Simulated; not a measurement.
# Sb monolayer: optical mode 1 Eg to Ag single part against strain, fitted and tested on a withheld row

System: Sb monolayer, 2 Sb in the cell. From the study “Sb monolayer: modes against uniaxial strain along the armchair direction, normal to a, with the width clamped”.

Method: DFT PBE, scalar-relativistic, plane waves, PAW; PAW set soft_1. Settings shared by all rows: cutoff 420 eV, 9×9×1 k-mesh. The width is clamped, so the contraction across the strain that a free sheet shows is left out. These are harmonic frequencies at zero temperature: anharmonic shifts, linewidths and thermal expansion are left out. Spin-orbit coupling is left out, which can matter for the heavy elements here. The starting cell was built on a prototype and not taken from a measurement. Only the zone centre was solved, so an instability at another wavevector cannot show here. In a sheet the LO-TO splitting vanishes at the zone centre, so no such term is missing here.

Optical modes are counted from below at rest and tracked from member to member by their patterns, and modes that stay within 0.3 cm⁻¹ of each other stand once; the cell is clamped and the atoms are relaxed.

Results; the value marked ? is withheld:

| strain (%) | optical mode 1 Eg to Ag single part (cm⁻¹) |
| --- | --- |
| -3 | 162.05 |
| -2 | 161.15 |
| -1 | ? |
| 0 | 158.94 |
| 1 | 157.66 |
| 2 | 156.27 |
| 3 | 154.71 |
| 4 | 153.04 |
| 5 | 151.25 |

Choose a law, fit it, and give the withheld optical mode 1 Eg to Ag single part (strain = -1 %).

**Law.** A mode that keeps its pattern shifts smoothly with strain, linearly at first; a cubic holds the slope and its change. In symbols, ω = c0 + c1 x + c2 x² + c3 x³, x in %, with optical mode 1 Eg to Ag single part in cm⁻¹.

**Fit.** Least squares on 8 rows gives c0 = 158.949, c1 = -1.2214, c2 = -0.06283 and c3 = -1.9071e-4.

| strain (%) | computed | fit | computed − fit |
| --- | --- | --- | --- |
| -3 | 162.05 | 162.053 | -0.003 |
| -2 | 161.15 | 161.142 | 0.008 |
| 0 | 158.94 | 158.949 | -0.009 |
| 1 | 157.66 | 157.665 | -0.005 |
| 2 | 156.27 | 156.253 | 0.017 |
| 3 | 154.71 | 154.714 | -0.004 |
| 4 | 153.04 | 153.046 | -0.006 |
| 5 | 151.25 | 151.247 | 0.003 |

At zero strain the mode shifts by -1.22 cm⁻¹, or -0.768 %, for each percent of strain.

**Prediction.** At strain = -1 % the law predicts 160.108 cm⁻¹. The computed value is 160.11 cm⁻¹, within one unit of its last digit of the prediction. The row lies between fitted rows, so this is an interpolation. The miss is of the size of the rounding of the printed values.

Wall times in the study that this comes from, which may hold more runs than are used here (PBE, Sb, 2 atoms, k-mesh 9×9×1, cutoff 420 eV), all on 4 threads of Arm Neoverse V1, shared host:

| run | runs | wall time |
| --- | --- | --- |
| cell relaxation | 2 | 7.7 to 8.2 s each |
| DFPT phonons | 9 | 27 to 40 s each |
| relaxation of atoms | 8 | 12 to 16 s each |

[Hosts, paths, dates, database ids (printed as entryN), source tags and the programs' standing remarks are cut or masked in the printed files.]
